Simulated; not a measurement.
# Phonon-limited resistivity of CuAgW in the AlB2 type, part 2 of 4

The plan: relax CuAgW in the AlB2 type, check its phonons, and, if the lattice is stable, compute its Eliashberg function and ρ(T).

DFT LDA, scalar-relativistic, plane waves, PAW; PAW set soft_1.

So far. Step 2 (Rough relaxation): The largest force is now zero by symmetry and the largest stress component 0.084 GPa. The relaxed cell has a = 4.361, c = 2.552 Å (conventional setting).

The structure was built from a prototype and need not be the compound's stable phase.

## Step 3: Relaxing cell and atoms

Lattice constant and positions set the bands and the force constants, so the cell is relaxed first.

Input file input.yaml:

```yaml
crystal:
  lattice:
    - [4.3607934017, 0.0, 0.0]
    - [-2.1803967009, 3.7765578665, 0.0]
    - [0.0, 0.0, 2.5522513207]
  atoms:
    - { symbol: W, position: [0.0, 0.0, 0.0] }
    - { symbol: Cu, position: [0.3333333333, 0.6666666667, 0.5] }
    - { symbol: Ag, position: [0.6666666667, 0.3333333333, 0.5] }
kpoints:
  mp_grid: { grid: [9, 9, 12] }
hamiltonian:
  xc: lda
  pseudopotentials: { kind: paw, paw: { folder: soft_1 }, xc_functional: pbe }
scf:
  occupations: { method: gaussian, width: 0.1 }
output:
  forces: true
  stress: true
  eigenvalues: true
relax:
  adjacent_minimum: "off"
  f_tol: 0.005
  max_steps: 80
  cell: { stress_tol: 0.05 }
```

On the command line:

```console
$ dft run input.yaml --threads 4 --pin off --max-ram 12288MiB --backend cpu --events-out ev --progress --plain --runs-dir out
```

Numbers of over 12 decimals in the logs are rounded to 6 here.

The program printed:

```text
[the first part of the log is left out]
  E_paw        = -13888.113863  (= ΣΔE_a)
  E_vpaw       = -1402.049768  (= ΣTr[D̂ρ^β])
  E_aug_tail   = 0.001344  (compensation charges beyond the density's cutoff)
  E_ewald      = -7813.462528
  E_core_change = 1.457718  (= ΣΔE_core)
  E_smearing   = -0.011847  (= −TS)
  E_closure    = 0.000000  (closes the sum)
  Σ components = -24142.866085   (vs F -24142.866085, Δ=0.00e0)
[...]
--- Stress (GPa, compression-positive) ---
        0.004427      -0.000000      -0.000000
        0.000000       0.004427      -0.000000
       -0.000000      -0.000000      -0.012453
  P = ⅓ Tr σ = -0.0012 GPa (-0.012 kbar)
--- Band table (eV; the first three rows and the last of 84) ---
[...]
--- Relaxed structure (4 steps of the walk, 4 accepted, 1 SCFs on fresh bases) ---
[...]
cell:  # Å, volume = 42.1342 Å³
    - [4.342023, 2.874315772467785e-11, 0.0]
    - [-2.171011, 3.760302, 0.0]
    - [0.0, 0.0, 2.580597]
  atoms:
    - { symbol: W, position: [0, 0, 0.0] }
    - { symbol: Cu, position: [0.333333, 0.666667, 0.5] }
    - { symbol: Ag, position: [0.666667, 0.333333, 0.5] }
```

Run time: 17 s. Hardware: 4 threads of Arm Neoverse V1, shared host; peak memory 0.48 GiB; 66 s of CPU time.

Relaxation path:

```
step  energy less that of the first step (eV)  largest force component (eV/Å)  pressure (GPa)  volume (Å³)
   1                                   0.0000                          0.0000            1.14        42.03
   2                                  -0.0078                          0.0000           -0.86        42.29
   3                                  -0.0083                          0.0000            0.37        42.06
   4                                  -0.0084                          0.0000            0.00        42.13
   5                                  -0.0085                          0.0000            0.00        42.13
```

The log counts 1 steps on a newly chosen plane-wave basis, not all of them marked here; energy and pressure can jump at such steps.

```
conventional cell, symmetrised  before  after  change
                         a (Å)   4.361  4.342  -0.4 %
                         b (Å)   4.361  4.342  -0.4 %
                         c (Å)   2.552  2.581  +1.1 %
              volume (Å³/atom)   14.01  14.04  +0.2 %
```

The relaxed structure:

```xyz
3
Lattice="4.3420 0.0000 0.0000 -2.1710 3.7603 0.0000 0.0000 0.0000 2.5806" Properties=species:S:1:pos:R:3 pbc="T T T"
W     0.0000    0.0000    0.0000
Cu    0.0000    2.5069    1.2903
Ag    2.1710    1.2534    1.2903
```

This step gave:

```
pressure        : -0.001200 GPa
volume per atom : 14.04 Å³/atom
```

The largest force is now zero by symmetry and the largest stress component 0.012 GPa.

## Step 4: Tight relaxation

No force is left; the cell is relaxed once more with another smearing and tight thresholds.

input.yaml, the sections that differ from step 3:

```yaml
crystal:
  lattice:
    - [4.3420229303, 0.0, 0.0]
    - [-2.1710114652, 3.7603021614, 0.0]
    - [0.0, 0.0, 2.5805971287]
  atoms:
    - { symbol: W, position: [0.0, 0.0, 0.0] }
    - { symbol: Cu, position: [0.3333333333, 0.6666666667, 0.5] }
    - { symbol: Ag, position: [0.6666666667, 0.3333333333, 0.5] }
scf:
  occupations: { method: methfessel_paxton, width: 0.2 }
relax:
  adjacent_minimum: "off"
  f_tol: 0.001
  max_steps: 60
  cell: { stress_tol: 0.01 }
# kpoints, hamiltonian, output: as in step 3
```

The program printed:

```text
[the first part of the log is left out]
  E_paw        = -13888.101622  (= ΣΔE_a)
  E_vpaw       = -1402.029716  (= ΣTr[D̂ρ^β])
  E_aug_tail   = 0.001342  (compensation charges beyond the density's cutoff)
  E_ewald      = -7813.953094
  E_core_change = 1.457718  (= ΣΔE_core)
  E_smearing   = 0.000365  (= −TS)
  E_closure    = -0.000000  (closes the sum)
  Σ components = -24142.859728   (vs F -24142.859728, Δ=0.00e0)
[...]
--- Stress (GPa, compression-positive) ---
       -0.003086       0.000000       0.000000
        0.000000      -0.003086      -0.000000
        0.000000      -0.000000      -0.007389
  P = ⅓ Tr σ = -0.0045 GPa (-0.045 kbar)
--- Band table (eV; the first three rows and the last of 84) ---
[...]
--- Relaxed structure (3 steps of the walk, 3 accepted, 1 SCFs on fresh bases) ---
[...]
cell:  # Å, volume = 42.1262 Å³
    - [4.341179, 2.8861882336089928e-11, 0]
    - [-2.170589, 3.759571, 0]
    - [0, 0, 2.581110]
  atoms:
    - { symbol: W, position: [0, 0, 0] }
    - { symbol: Cu, position: [0.333333, 0.666667, 0.500000] }
    - { symbol: Ag, position: [0.666667, 0.333333, 0.500000] }
```

It took 13 s on 4 threads; peak memory 0.47 GiB.

Little changed from the start: no atom moved by 0.005 Å and no cell edge by 0.1 %.

Numbers from this step:

- pressure: -0.004520 GPa

The largest force is now zero by symmetry and the largest stress component 0.0074 GPa, small enough for phonons.

## Step 5: Phonons by linear response: q 2×2×2, k 4×4×6

Couplings are defined for a stable lattice alone, so phonons come first.

Input file input.yaml:

```yaml
crystal:
  lattice:
    - [4.3411787984, 0.0, 0.0]
    - [-2.1705893992, 3.7595711218, 0.0]
    - [0.0, 0.0, 2.5811103205]
  atoms:
    - { symbol: W, position: [0.0, 0.0, 0.0] }
    - { symbol: Cu, position: [0.3333333333, 0.6666666667, 0.5] }
    - { symbol: Ag, position: [0.6666666667, 0.3333333333, 0.5] }
kpoints:
  mp_grid: { grid: [4, 4, 6] }
hamiltonian:
  xc: lda
  pseudopotentials: { kind: paw, paw: { folder: soft_1 }, xc_functional: pbe }
scf:
  occupations: { method: methfessel_paxton, width: 0.2 }
output:
  eigenvalues: true
phonons:
  method: dfpt
  qmesh: [2, 2, 2]
  temperatures: { t_max: 1000, t_step: 50 }
  qpath:
    path:
      - [[0.0, 0.0, 0.0], [0.5, 0.0, 0.0], [0.33333333, 0.33333333, 0.0], [0.0, 0.0, 0.0], [0.0, 0.0, 0.5], [0.5, 0.0, 0.5], [0.33333333, 0.33333333, 0.5], [0.0, 0.0, 0.5]]
      - [[0.5, 0.0, 0.5], [0.5, 0.0, 0.0]]
      - [[0.33333333, 0.33333333, 0.5], [0.33333333, 0.33333333, 0.0]]
    npoints: 10
```

The program printed:

```text
Warning: phonons: the dynamical matrix that this run interpolates holds no multipole term above the dipole-dipole one, and a site of this crystal is no centre of inversion, so its interpolated transverse optical and acoustic branches and sound speeds can stay off near Gamma, and the density of states and the thermodynamics with them. What a run solves at a wave vector of phonons.qpoints, Gamma apart, where the deck admits one, is free of this, and under fd what a larger phonons.supercell samples
[...]
Crystal: 3 atoms, lattice volume = 42.126 Å³
Basis set: ecut = 420 eV, 831 PW (Γ), exchange–correlation on 60×60×36 points (8 copies of the dense FFT grid, shifted against one another)
Bands: 32, of which v1, the nominal top of the filled ones, is band 26 counted from 1 (25 counted from 0)
Symmetry: 12 space group operations
k-points: 16 of 96 (time reversal used)
[...]
SCF iter   1: F=—  HF=-24144.509981 eV  |F-HF|=—  |Δ(HF+E_count)|=         —  Δρ=1.61e-1  dr2=7.72e0  ethr=3.10e-3  ⟨swp⟩=4.0  Hψ=1641  notcnv=0
[...]
SCF iter  10: F=-24142.901462 eV  HF=-24142.901462 eV  |F-HF|=3.64e-12  |Δ(HF+E_count)|=  3.64e-12  S|Δr|=    0.00e0  Δρ=1.57e-7  dr2=3.52e-12  ethr=1.00e-12  ⟨swp⟩=5.7  Hψ=2297  notcnv=0
SCF 1 converged in 10 iterations: F = -24142.901462 eV  dr2 = 3.52e-12
[...]
SCF iter   1: F=—  HF=-24142.901461 eV  |F-HF|=—  |Δ(HF+E_count)|=         —  Δρ=4.29e-7  dr2=5.38e-11  ethr=1.54e-8  ⟨swp⟩=3.0  Hψ=3107  notcnv=0
eigensolver tolerance schedule: the retry pair's looser diagonalisation over-reported the residual by 148713.12 of it (diagonalisation noise at 2.82 of the residual, at the tolerance the schedule requests for it); recorded, not acted on — ethr = c·dr2/N_el stays at c = 1.0e-1
[...]
SCF iter   2: F=—  HF=-24142.901462 eV  |F-HF|=—  |Δ(HF+E_count)|=   1.58e-6  S|Δr|=    0.00e0  Δρ=3.80e-7  dr2=3.70e-11  ethr=1.00e-12  ⟨swp⟩=3.0  Hψ=1105  notcnv=0
SCF iter   3: F=-24142.901462 eV  HF=-24142.901462 eV  |F-HF|=1.46e-11  |Δ(HF+E_count)|=    0.00e0  S|Δr|=    0.00e0  Δρ=1.72e-7  dr2=7.54e-12  ethr=1.00e-12  ⟨swp⟩=1.5  Hψ=1149  notcnv=0
SCF 2 converged in 3 iterations: F = -24142.901462 eV  dr2 = 7.54e-12
phonons: the bands overlap, so this run is a metal and interpolates without the dipole-dipole term. If the crystal is really an insulator or semiconductor, its LO-TO splitting is missing
NSCF: frozen V_eff on 16 k-points
WARN: eigensolver did not converge (k=9): 1 band(s) unlocked after 20 sweeps at ethr=1.37e-12 eV (storage-precision floor; scheduled 1.00e-12 eV) (lowest unlocked band 31, counted from 0; max residual 1.29e-5 eV among the unlocked bands, 1.29e-5 eV over every band; other slots of this pass that fall short are told together in one closing line; warning suppressed until the next SCF loop or pass starts)
[...]
DFPT response loops at q = (0, 0, 0) (fractional): preconditioner auto → Kerker (q_TF=auto, 2.826 Å⁻¹) (partly filled bands, converged f_vac=0.000); β = 1.00, the filter's whole step (`scf.mixing.beta` (0.50) is not read by the response loops under this deck's `scf.mixing.preconditioner`; to damp them name `kerker` or `kerker_dos`, under which they read `scf.mixing.beta`, and type it under 1.00, their step now; both keys bind the ground state too); Broyden in place of MSR1
[...]
SCF converged after 10 iterations
Stability not checked: this state was not tested for a lower state beside it, because cold or Methfessel-Paxton smearing, or corrected tetrahedra, fill the levels in a way that the test cannot read (fill_not_monotonic; see scf.lower_state_search)
Free energy (F): -24142.901462 eV
[...]
Internal energy: -24142.896553 eV  (E = F + TS)
E sigma→0 (E₀):  -24142.900235 eV
Entropy (-TS):   -0.004909 eV (-1.636 meV/atom)
Fermi energy:    20.472285 eV
Step filling:    the computed levels leave a gap of 0.0046 eV = 0.0 smearing widths at the electron count; against every level under it full and every level over it empty, smearing changes F+E_penalty+E_count by -4.282 meV and its σ→0 estimate by -3.055 meV
[...]
--- Band table (eV; the first three rows and the last of 16) ---
  k-point 0: bands = [... 22 lower, 17.4169, 17.4169, 17.6392, 17.6392, 23.3351, 23.3351, 24.6282, 25.5267, ... 2 higher]
  k-point 1: bands = [... 22 lower, 17.0731, 18.2091, 18.7706, 18.7706, 21.5605, 21.5605, 24.9004, 27.4317, ... 2 higher]
  k-point 2: bands = [... 22 lower, 17.3179, 19.9858, 19.9858, 20.5673, 20.5673, 20.9908, 25.7488, 26.0994, ... 2 higher]
  k-point 15: bands = [... 22 lower, 18.2934, 18.5062, 19.1100, 19.4543, 21.4451, 21.8277, 23.8820, 25.6324, ... 2 higher]
--- Phonons (Γ-DFPT): 6 representative perturbations + reference (Σ response iterations 20) ---
  ASR residual: 9.611e-5 → 0.000e0 eV/Å²; symmetrization residual: 8.079e-6 eV/Å²
  ASR residual per site (eV/Å²): 2.45e-5 9.61e-5 2.55e-5
  Γ frequencies (cm⁻¹): 0.00 0.00 0.00 65.05 121.94 156.04 156.04 234.20 234.20
--- Phonons (arbitrary-q DFPT): 4 irreducible q on the 2×2×2 mesh ---
  q = [0.0000, 0.0000, 0.0000] (star 1, of the zone-centre solve; hermiticity 1.36e-6, symmetrization 2.29e-12): -0.00 -0.00 0.00 65.05 121.94 156.04 156.04 234.20 234.20
  q = [0.0000, 0.0000, -0.5000] (star 1, 6 solved perturbations in 132 linear systems a pass and spin channel, the states on 28 of 96 k-point pairs; hermiticity 2.13e-7, symmetrization 1.80e-12): 118.70 118.70 122.01 163.49 181.83 181.83 232.86 232.86 269.21
  q = [0.0000, -0.5000, 0.0000] (star 3, 9 solved perturbations on 28 of 96 k-point pairs; hermiticity 1.53e-6, symmetrization 2.29e-13): 62.31 77.76 80.23 92.56 102.21 134.40 172.43 210.84 246.68
[...]
sum rule: each row above includes the acoustic sum rule's correction from the zone centre's row sums; it moved no ω² by more than (0.64 cm⁻¹)²
  mesh force constants: q→R imaginary residual 9.64e-18; ASR residual 9.611e-5 → 0.000e0 eV/Å²; symmetrization residual 1.599e-14 eV/Å²
  interpolated dispersion: 93 rows × 9 modes
  density of states and harmonic sums: on the 16×16×24 q-mesh, interpolated from the force constants of a 2×2×2 supercell (no non-analytic term)
  largest difference from the sums on the solved wave vectors: F 5.65e-2 eV, S 8.87e-5 and C_V 3.23e-5 eV/K
  zero-point energy: 0.085334 eV/cell   skipped modes (ω ≤ 0): 3   left out of the sums: 5.43e-5 of the cell's modes: C_V's classical limit lies that fraction below 3 k_B per atom; for a crystal, a wire or a layer, F and S can be off by more, and a phonons.interpolated_qmesh denser along its periods is the remedy for the sampling
```

Run time: 37 s. Hardware: 4 threads; peak memory 0.54 GiB.

Numbers from this step:

```yaml
zero_point_energy: 0.08533 eV/cell
share_of_imaginary_modes_in_the_plain_interpolation_between_solved_wavevectors: 0
highest_frequency_solved_or_plainly_interpolated: 269.2 cm⁻¹
debye_temperature_second_moment: 304 K
```

Solved on the 2×2×2 mesh alone; all other wavevectors are interpolated. Phonon branches along the path, in cm⁻¹:

```
    point  branch 1  branch 2  branch 3  branch 4  branch 5  branch 6  branch 7  branch 8  branch 9
        Γ         0         0         0        65       122       156       156       234       234
  halfway        43        55        67        91       112       145       146       229       241
        M        62        78        80        93       102       134       172       211       247
  halfway        66        77        80        90       106       124       184       211       244
        K        71        79        80        85       110       115       202       202       241
  halfway        49        60        67       100       109       137       152       228       241
        Γ         0         0         0        65       122       156       156       234       234
  halfway        90        90        98       128       166       166       202       234       234
        A       119       119       122       164       182       182       233       233       269
  halfway        93       110       138       165       172       176       221       233       269
        L        70       101       155       162       169       172       197       233       268
  halfway        58       114       156       160       165       173       196       230       268
        H        49       123       159       160       160       174       193       228       268
  halfway        84       114       139       164       170       174       218       232       269
        A       119       119       122       164       182       182       233       233       269
jump to L        70       101       155       162       169       172       197       233       268
  halfway        77       101       124       134       145       169       200       204       241
        M        62        78        80        93       102       134       172       211       247
jump to H        49       123       159       160       160       174       193       228       268
  halfway        68       115       120       132       133       190       195       203       234
        K        71        79        80        85       110       115       202       202       241
```

The phonon branches as a text plot (rows in cm⁻¹):

```
    264 |                       ******************       *
    252 |                      *                          *
    241 | **************      *                   *******  * ****
    230 |****       ******************************       ****
    219 |    *     *               **        *     *
    208 |     *****                  *     **       *****   *   *
    196 |        **         *         *****      ****    ********
    185 |       *  *            **             **          **
    174 |     **           * ***  *************  * ********  *
    163 |    *      *     ***  ********************  *   **
    151 |****        *****    *      ****  *     ***     ***
    140 |   **       *    *  *     **       **    * ***   **  *
    129 |     ***   *    *  *    **           **   **  **   **
    118 |***     ***  ***  *  *****     *********    **  ********
    107 |   **********       **   ******      *  *** * **    ***
     95 |   *****  * *      *      *         *      *****     **
     84 |     *****       **        *                 ***      **
     73 |  ********** *  * *         **     *    *****  *   *** *
     62 |********   *****              *   *           **  *
     50 |  **        * *  *             ***              **
     39 | **          *   *
     28 | *           ** *
     17 |*             * *
      6 |*              *
         Γ    M  K      Γ       A     L  H     A|L     M|H      K
```

Lowest modes at the softest wavevector of the mesh. The modes at q = (0.000, 0.500, 0.000) (shares of kinetic energy by element, %):

```
mode  frequency (cm⁻¹)  W %  Cu %  Ag %
   1              62.3   23    48    29
   2              77.8   13    51    36
   3              80.2   60     5    34
   4              92.6   64     1    35
   5             102.2   83     5    12
   6             134.4   31    46    23
```

Displacements in mode 1 (62.3 cm⁻¹), the largest set to 1, in the home cell:
```
W1   0.00  0.00  0.40
Cu2  0.00  0.00 -1.00
Ag3  0.00  0.00  0.59
```

Displacements in mode 3 (80.2 cm⁻¹), the largest set to 1, in the home cell:
```
W1  1.00 0.00 0.00
Cu2 0.51 0.00 0.00
Ag3 0.98 0.00 0.00
```

Among the solved wavevectors the lowest mode, translations apart, is 62.3 cm⁻¹, so these are real on this k mesh.

[end of part 2 of 4]

[Logs are printed without paths, hosts, clocks, repeated set-up lines and the standing remarks that a program may print on its own settings, such as how far it seeks lower states.]

[Hosts, paths, dates, database ids (printed as entryN), source tags and the programs' standing remarks are cut or masked in the printed files.]
